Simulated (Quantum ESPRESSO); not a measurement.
# Band extrema and thermoelectric coefficients of SnI2 (invented, fluorite type)

Aim: where do the bands of SnI2 (invented, fluorite type) have their extrema, how heavy are electrons and holes, and what Seebeck coefficient follows?

Program: Quantum ESPRESSO 7.5. Level of theory: DFT PBEsol, scalar-relativistic, plane waves, PseudoDojo norm-conserving pseudopotentials. Results are calculated unless marked as measured.

Report form: the programs' logs are mostly left out.

## (1) Set-up

Symmetry: Fm-3m, No. 225, cubic system. The conventional cell has a = 7.566 Å, b = 7.566 Å, c = 7.566 Å, α = 90.00°, β = 90.00°, γ = 90.00°. Nearest to Sn lie 8 I at 3.28 Å. Nearest to I lie 4 Sn at 3.28 Å. Farther neighbours and most contacts between anions are not listed.

## (2) A first look on a coarse mesh

A cheap first run: it tells metal from semiconductor and sets the mesh and the occupations of what follows.

probe.in

```
&CONTROL
  calculation = 'scf'
  prefix      = 'x'
  outdir      = './tmp'
  pseudo_dir  = './pseudo'
  tprnfor     = .true.
  tstress     = .true.
  verbosity   = 'high'
/
&SYSTEM
  ibrav       = 0
  nat         = 3
  ntyp        = 2
  ecutwfc     = 72.0
  occupations = 'smearing'
  smearing    = 'gaussian'
  degauss     = 0.01
/
&ELECTRONS
  conv_thr         = 1.0d-07
  mixing_beta      = 0.7
  electron_maxstep = 100
/
ATOMIC_SPECIES
 Sn    118.7100  Sn.upf
 I     126.9045  I.upf
CELL_PARAMETERS angstrom
     0.000000000    3.782800000    3.782800000
     3.782800000    0.000000000    3.782800000
     3.782800000    3.782800000    0.000000000
ATOMIC_POSITIONS crystal
 Sn     0.000000000   0.000000000   0.000000000
 I      0.250000000   0.250000000   0.250000000
 I      0.750000000   0.750000000   0.750000000
K_POINTS automatic
 4 4 4 0 0 0
```

The run is started by

```
> OMP_NUM_THREADS=1 mpirun -n 4 pw.x -nk 4 -in probe.in > probe.out
```

Wall time 6.8 s (4 MPI ranks of Arm Neoverse V1, shared host); peak memory 0.11 GiB.

A gap read on the k-mesh alone can miss the band edges.

This step gave:

```yaml
free_energy: -2845.5731 eV
energy_per_atom: -948.5244 eV
volume_per_atom: 36.09 Å³
pressure: 1.768 GPa
gap_on_the_ground_state_mesh: 1.255 eV
```

The cell starts compressed (1.8 GPa), and the mesh shows a gap of 1.26 eV.

## (3) Relaxing the structure

Band edges move by tens of meV for each per cent of volume, so cell and ions are relaxed before anything is read from the bands.

relax.in

```
&CONTROL
  calculation   = 'vc-relax'
  prefix        = 'x'
  outdir        = './tmp'
  pseudo_dir    = './pseudo'
  tprnfor       = .true.
  tstress       = .true.
  forc_conv_thr = 2.0d-05
  etot_conv_thr = 1.0d-07
  nstep         = 40
/
&SYSTEM
  ibrav       = 0
  nat         = 3
  ntyp        = 2
  ecutwfc     = 72.0
  occupations = 'fixed'
  nbnd        = 16
/
&ELECTRONS
  conv_thr         = 1.0d-11
  mixing_beta      = 0.7
  electron_maxstep = 100
/
&IONS
/
&CELL
  press_conv_thr = 0.1
/
ATOMIC_SPECIES
 Sn    118.7100  Sn.upf
 I     126.9045  I.upf
CELL_PARAMETERS angstrom
     0.000000000    3.782800000    3.782800000
     3.782800000    0.000000000    3.782800000
     3.782800000    3.782800000    0.000000000
ATOMIC_POSITIONS crystal
 Sn     0.000000000   0.000000000   0.000000000
 I      0.250000000   0.250000000   0.250000000
 I      0.750000000   0.750000000   0.750000000
K_POINTS automatic
 6 6 6 0 0 0
```

The run is started by

```
> OMP_NUM_THREADS=1 mpirun -n 4 pw.x -nk 4 -in relax.in > relax.out
```

Wall time 89 s (4 MPI ranks); peak memory 0.13 GiB; 5.9 min of CPU time.

Step by step:

| step | energy less that of the first step (eV) | largest force (eV/Å) | volume (Å³) |
| --- | --- | --- | --- |
| 1 | 0.0000 | 0.0000 | 108.26 |
| 2 | -0.0093 | 0.0000 | 109.22 |
| 3 | -0.0174 | 0.0000 | 110.28 |
| 4 | -0.0252 | 0.0000 | 111.88 |
| 5 | -0.0282 | 0.0000 | 113.61 |
| 6 | -0.0282 | 0.0000 | 113.69 |
| 7 | -0.0282 | 0.0000 | 113.69 |
| 8 | -0.0288 | 0.0000 | 113.69 |

| conventional cell, symmetrised | before | after | change |
| --- | --- | --- | --- |
| a (Å) | 7.566 | 7.690 | +1.6 % |
| b (Å) | 7.566 | 7.690 | +1.6 % |
| c (Å) | 7.566 | 7.690 | +1.6 % |
| volume (Å³/atom) | 36.09 | 37.90 | +5.0 % |

Final coordinates:

```
CELL_PARAMETERS angstrom
0.00000 3.84507 3.84507
3.84507 0.00000 3.84507
3.84507 3.84507 0.00000
ATOMIC_POSITIONS crystal
Sn 0.00000 0.00000 0.00000
I 0.25000 0.25000 0.25000
I 0.75000 0.75000 0.75000
```

Numbers from this step:

| Property | Result |
| --- | --- |
| free energy | -2845.6086 eV |
| energy per atom | -948.5362 eV |
| volume per atom | 37.90 Å³ |
| pressure | 0.02600 GPa |
| gap on the ground-state mesh | 1.348 eV |

The cell grew by 5.0 % in volume.

## (4) Ground state

The self-consistent density of the unstrained cell, on which its band runs build.

scf.in

```
&CONTROL
  calculation = 'scf'
  prefix      = 'x'
  outdir      = './tmp'
  pseudo_dir  = './pseudo'
  tprnfor     = .true.
  tstress     = .true.
/
&SYSTEM
  ibrav       = 0
  nat         = 3
  ntyp        = 2
  ecutwfc     = 72.0
  occupations = 'fixed'
  nbnd        = 16
/
&ELECTRONS
  conv_thr         = 1.0d-12
  mixing_beta      = 0.7
  electron_maxstep = 100
/
ATOMIC_SPECIES
 Sn    118.7100  Sn.upf
 I     126.9045  I.upf
CELL_PARAMETERS angstrom
     0.000000000    3.845065202    3.845065202
     3.845065202    0.000000000    3.845065202
     3.845065202    3.845065202    0.000000000
ATOMIC_POSITIONS crystal
 Sn     0.000000000   0.000000000   0.000000000
 I      0.250000000   0.250000000   0.250000000
 I      0.750000000   0.750000000   0.750000000
K_POINTS automatic
 6 6 6 0 0 0
```

The run is started by

```
> OMP_NUM_THREADS=1 mpirun -n 4 pw.x -nk 4 -in scf.in > scf.out
```

Run time: 18 s. Hardware: 4 MPI ranks; peak memory 0.12 GiB; 70 s of CPU time.

At this level the gap is 1.35 eV on the k-mesh of the self-consistent run, which can miss the band edges.

## (5) Bands over the whole zone

A mesh of 14×14×14 points at fixed density shows where the extrema lie and feeds the interpolation.

nscf.in, as its differences from scf.in of step 4:

```diff
@@ -1,3 +1,4 @@
 &CONTROL
-  calculation = 'scf'
+  verbosity = 'high'
+  calculation = 'nscf'
   prefix      = 'x'
@@ -5,6 +6,5 @@
   pseudo_dir  = './pseudo'
-  tprnfor     = .true.
-  tstress     = .true.
 /
 &SYSTEM
+  nbnd = 23
   ibrav       = 0
@@ -14,5 +14,6 @@
   occupations = 'fixed'
-  nbnd        = 16
 /
 &ELECTRONS
+  diago_full_acc = .true.
+  diago_thr_init = 1.0d-9
   conv_thr         = 1.0d-12
@@ -33,2 +34,2 @@
 K_POINTS automatic
- 6 6 6 0 0 0
+ 14 14 14 0 0 0
```

The run is started by

```
> OMP_NUM_THREADS=1 mpirun -n 4 pw.x -nk 4 -in nscf.in > nscf.out
```

It took 59 s on 4 MPI ranks; peak memory 0.08 GiB.

Numbers from this step:

```
gap on the band mesh : 1.307 eV
```

## (6) Bands along a path

Eigenvalues along a path through the zone show the dispersion between the points of the mesh.

A path through the symmetry points, for the eye.

bands.in, as its differences from nscf.in of step 5:

```diff
@@ -2,3 +2,3 @@
   verbosity = 'high'
-  calculation = 'nscf'
+  calculation = 'bands'
   prefix      = 'x'
@@ -33,3 +33,12 @@
  I      0.750000000   0.750000000   0.750000000
-K_POINTS automatic
- 14 14 14 0 0 0
+K_POINTS crystal
+ 50
+   0.000000000  0.000000000  0.000000000 1
+   0.062500000  0.000000000  0.062500000 1
+   0.125000000  0.000000000  0.125000000 1
+   0.187500000  0.000000000  0.187500000 1
+   0.250000000  0.000000000  0.250000000 1
+   0.312500000  0.000000000  0.312500000 1
+   0.375000000  0.000000000  0.375000000 1
+   0.437500000  0.000000000  0.437500000 1
+      [... 42 more points cut here ...]
```

The run is started by

```
> OMP_NUM_THREADS=1 mpirun -n 4 pw.x -nk 4 -in bands.in > bands.out
```

Run time: 28 s. Hardware: 4 MPI ranks; peak memory 0.08 GiB.

Electronic bands along the path, in eV, zero at the Fermi or highest occupied level of the dense run; v1 is the highest filled band, c1 the lowest empty one:

| point | v4 | v3 | v2 | v1 | c1 | c2 | c3 | c4 |
| --- | --- | --- | --- | --- | --- | --- | --- | --- |
| Γ | -2.60 | -1.46 | -1.46 | -1.46 | 1.64 | 1.64 | 1.64 | 5.39 |
| halfway | -1.50 | -1.48 | -0.85 | -0.85 | 1.31 | 2.76 | 2.76 | 5.91 |
| X | -1.69 | -0.39 | -0.39 | 0.00 | 1.71 | 3.75 | 3.75 | 5.52 |
| halfway | -1.54 | -0.75 | -0.52 | -0.03 | 2.12 | 3.51 | 3.64 | 5.71 |
| U | -1.41 | -1.21 | -0.85 | -0.13 | 2.87 | 3.15 | 3.33 | 5.69 |
| jump to K | -1.41 | -1.21 | -0.85 | -0.13 | 2.87 | 3.15 | 3.33 | 5.69 |
| halfway | -2.38 | -2.08 | -0.77 | -0.70 | 2.11 | 2.26 | 2.89 | 6.08 |
| Γ | -2.60 | -1.46 | -1.46 | -1.46 | 1.64 | 1.64 | 1.64 | 5.39 |
| halfway | -2.67 | -1.69 | -1.69 | -0.48 | 2.16 | 2.16 | 2.23 | 6.37 |
| L | -2.59 | -1.95 | -1.95 | -0.23 | 2.93 | 2.93 | 3.69 | 6.16 |
| halfway | -2.58 | -1.13 | -0.83 | -0.65 | 2.95 | 3.09 | 3.37 | 5.69 |
| W | -2.51 | -1.20 | -0.24 | -0.17 | 2.85 | 3.13 | 3.13 | 6.27 |
| halfway | -1.44 | -1.24 | -0.34 | -0.06 | 2.36 | 3.26 | 3.60 | 5.92 |
| X | -1.69 | -0.39 | -0.39 | 0.00 | 1.71 | 3.75 | 3.75 | 5.52 |

On this path the gap is indirect, 1.31 eV, with the valence top at X and the conduction bottom between Γ and X. The least direct gap is 1.71 eV.

## (7) Locating the extrema

An extremum need not lie on a mesh point. Small steps around each candidate give slope and curvature, and a Newton step moves towards the true extremum.

Edit bands.in of step 6 so:

```diff
@@ -34,11 +34,21 @@
 K_POINTS crystal
- 50
-   0.000000000  0.000000000  0.000000000 1
-   0.062500000  0.000000000  0.062500000 1
-   0.125000000  0.000000000  0.125000000 1
-   0.187500000  0.000000000  0.187500000 1
-   0.250000000  0.000000000  0.250000000 1
-   0.312500000  0.000000000  0.312500000 1
-   0.375000000  0.000000000  0.375000000 1
-   0.437500000  0.000000000  0.437500000 1
-      [... 42 more points cut here ...]
+ 19
+   0.000000000  0.214285714  0.214285714 1
+   0.000000000  0.245215193  0.245215193 1
+   0.030929479  0.214285714  0.245215193 1
+   0.030929479  0.245215193  0.214285714 1
+   0.021870444  0.236156158  0.258026603 1
+  -0.021870444  0.236156158  0.214285714 1
+   0.021870444  0.258026603  0.236156158 1
+  -0.021870444  0.214285714  0.236156158 1
+   0.043740888  0.236156158  0.236156158 1
+   0.000000000  0.192415270  0.236156158 1
+   0.000000000  0.183356236  0.183356236 1
+  -0.030929479  0.214285714  0.183356236 1
+  -0.030929479  0.183356236  0.214285714 1
+  -0.021870444  0.192415270  0.170544826 1
+   0.021870444  0.192415270  0.214285714 1
+  -0.021870444  0.170544826  0.192415270 1
+   0.021870444  0.214285714  0.192415270 1
+  -0.043740888  0.192415270  0.192415270 1
+   0.000000000  0.236156158  0.192415270 1
```

It took 10 s on 4 MPI ranks; peak memory 0.08 GiB.

## (8) Search between mesh points

bands.in

```
&CONTROL
  verbosity = 'high'
  calculation = 'bands'
  prefix      = 'x'
  outdir      = './tmp'
  pseudo_dir  = './pseudo'
/
&SYSTEM
  nbnd = 23
  ibrav       = 0
  nat         = 3
  ntyp        = 2
  ecutwfc     = 72.0
  occupations = 'fixed'
/
&ELECTRONS
  diago_full_acc = .true.
  diago_thr_init = 1.0d-9
  conv_thr         = 1.0d-12
  mixing_beta      = 0.7
  electron_maxstep = 100
/
ATOMIC_SPECIES
 Sn    118.7100  Sn.upf
 I     126.9045  I.upf
CELL_PARAMETERS angstrom
     0.000000000    3.845065202    3.845065202
     3.845065202    0.000000000    3.845065202
     3.845065202    3.845065202    0.000000000
ATOMIC_POSITIONS crystal
 Sn     0.000000000   0.000000000   0.000000000
 I      0.250000000   0.250000000   0.250000000
 I      0.750000000   0.750000000   0.750000000
K_POINTS crystal
 19
   0.000000000  0.221458159  0.221458159 1
   0.000000000  0.231767986  0.231767986 1
   0.010309826  0.221458159  0.231767986 1
   0.010309826  0.231767986  0.221458159 1
   0.007290148  0.228748307  0.236038456 1
  -0.007290148  0.228748307  0.221458159 1
   0.007290148  0.236038456  0.228748307 1
  -0.007290148  0.221458159  0.228748307 1
   0.014580296  0.228748307  0.228748307 1
   0.000000000  0.214168011  0.228748307 1
   0.000000000  0.211148333  0.211148333 1
  -0.010309826  0.221458159  0.211148333 1
  -0.010309826  0.211148333  0.221458159 1
  -0.007290148  0.214168011  0.206877863 1
   0.007290148  0.214168011  0.221458159 1
  -0.007290148  0.206877863  0.214168011 1
   0.007290148  0.221458159  0.214168011 1
  -0.014580296  0.214168011  0.214168011 1
   0.000000000  0.228748307  0.214168011 1
```

Elapsed: 10 s, on 4 MPI ranks; peak memory 0.08 GiB.

## (9) Effective masses

The curvature is taken from levels at small steps around each extremum, in 13 directions and at two step lengths.

bands.in

```
&CONTROL
  verbosity = 'high'
  calculation = 'bands'
  prefix      = 'x'
  outdir      = './tmp'
  pseudo_dir  = './pseudo'
/
&SYSTEM
  nbnd = 23
  ibrav       = 0
  nat         = 3
  ntyp        = 2
  ecutwfc     = 72.0
  occupations = 'fixed'
/
&ELECTRONS
  diago_full_acc = .true.
  diago_thr_init = 1.0d-9
  conv_thr         = 1.0d-12
  mixing_beta      = 0.7
  electron_maxstep = 100
/
ATOMIC_SPECIES
 Sn    118.7100  Sn.upf
 I     126.9045  I.upf
CELL_PARAMETERS angstrom
     0.000000000    3.845065202    3.845065202
     3.845065202    0.000000000    3.845065202
     3.845065202    3.845065202    0.000000000
ATOMIC_POSITIONS crystal
 Sn     0.000000000   0.000000000   0.000000000
 I      0.250000000   0.250000000   0.250000000
 I      0.750000000   0.750000000   0.750000000
K_POINTS crystal
 159
   0.000000000  0.223004719  0.223004719 1
   0.000000000  0.247483165  0.247483165 1
   0.024478445  0.223004719  0.247483165 1
   0.024478445  0.247483165  0.223004719 1
   0.017308875  0.240313594  0.257622469 1
  -0.017308875  0.240313594  0.223004719 1
   0.017308875  0.257622469  0.240313594 1
  -0.017308875  0.223004719  0.240313594 1
      [... 151 more points cut here ...]
```

The job ended after 86 s (4 MPI ranks; peak memory 0.08 GiB).

This step gave:

| Item | Value |
| --- | --- |
| gap | 1.306 eV |
| least direct gap at the extrema | 1.706 eV |

Principal masses from central differences at 0.008 and 0.03 1/Å; none where several bands meet, where no mass tensor could be fitted or where the gap at the point is too small for a parabola; 0.04 and 0.08 1/Å away from Γ, extrapolated to zero step, since the plane-wave count jumps with k. Band extrema:

| band | point | k1 | k2 | k3 | valleys in the zone | degeneracy | E - E_VBM (eV) | direct gap there (eV) | m1 (m_e) | m2 (m_e) | m3 (m_e) | DOS mass of one valley (m_e) | conductivity mass (m_e) | non-parabolicity (1/eV) |
| --- | --- | --- | --- | --- | --- | --- | --- | --- | --- | --- | --- | --- | --- | --- |
| conduction | Γ-X 0.45 | 0 | 0.223 | 0.223 | 6 | 1 | 1.306 | 2.243 | 0.253 | 0.253 | 0.758 | 0.365 | 0.325 | - |
| valence | X | 0 | 0.5 | 0.5 | 3 | 1 | 0 | 1.706 | 0.269 | 2.49 | 2.49 | 1.19 | 0.665 | - |
| valence | L | 0 | 0 | 0.5 | 4 | 1 | -0.2293 | 3.161 | 0.569 | 0.569 | 2.37 | 0.916 | 0.762 | - |

Cartesian directions of the cell. Directional masses, by row:

| band | point | branch from the edge | offset from the edge (eV) | m along 100 (m_e) | m along 010 (m_e) | m along 001 (m_e) | m along 110 (m_e) | m along 101 (m_e) | m along 011 (m_e) | m along 111 (m_e) |
| --- | --- | --- | --- | --- | --- | --- | --- | --- | --- | --- |
| conduction | Γ-X 0.45 | 1 | 0 | 0.758 | 0.253 | 0.253 | 0.38 | 0.38 | 0.253 | 0.325 |
| valence | X | 1 | 0 | 0.269 | 2.49 | 2.49 | 0.486 | 0.486 | 2.49 | 0.665 |
| valence | L | 1 | 0 | 0.762 | 0.762 | 0.762 | 1.15 | 0.569 | 0.569 | 0.622 |

The band alignment (eV, zero at the valence-band maximum):

|  | energy (eV) |
| --- | --- |
| conduction Γ-X 0.45 | 1.31 |
| valence X | 0.00 |
| valence L | -0.23 |

The refined gap is 1.306 eV, 43 meV under the value on the ground-state mesh, which misses an extremum. Spin–orbit coupling is left out, and with these heavy atoms it can move the edges and change the masses.

(Continued in part 2 of 2.)

[Launcher and loader lines and one remark on files are left out of these logs.]

[Logs are printed without paths, hosts, clocks, repeated set-up lines and the standing remarks that a program may print on its own settings, such as how far it seeks lower states.]

[Hosts, paths, dates, database ids (printed as entryN), source tags and the programs' standing remarks are cut or masked in the printed files.]
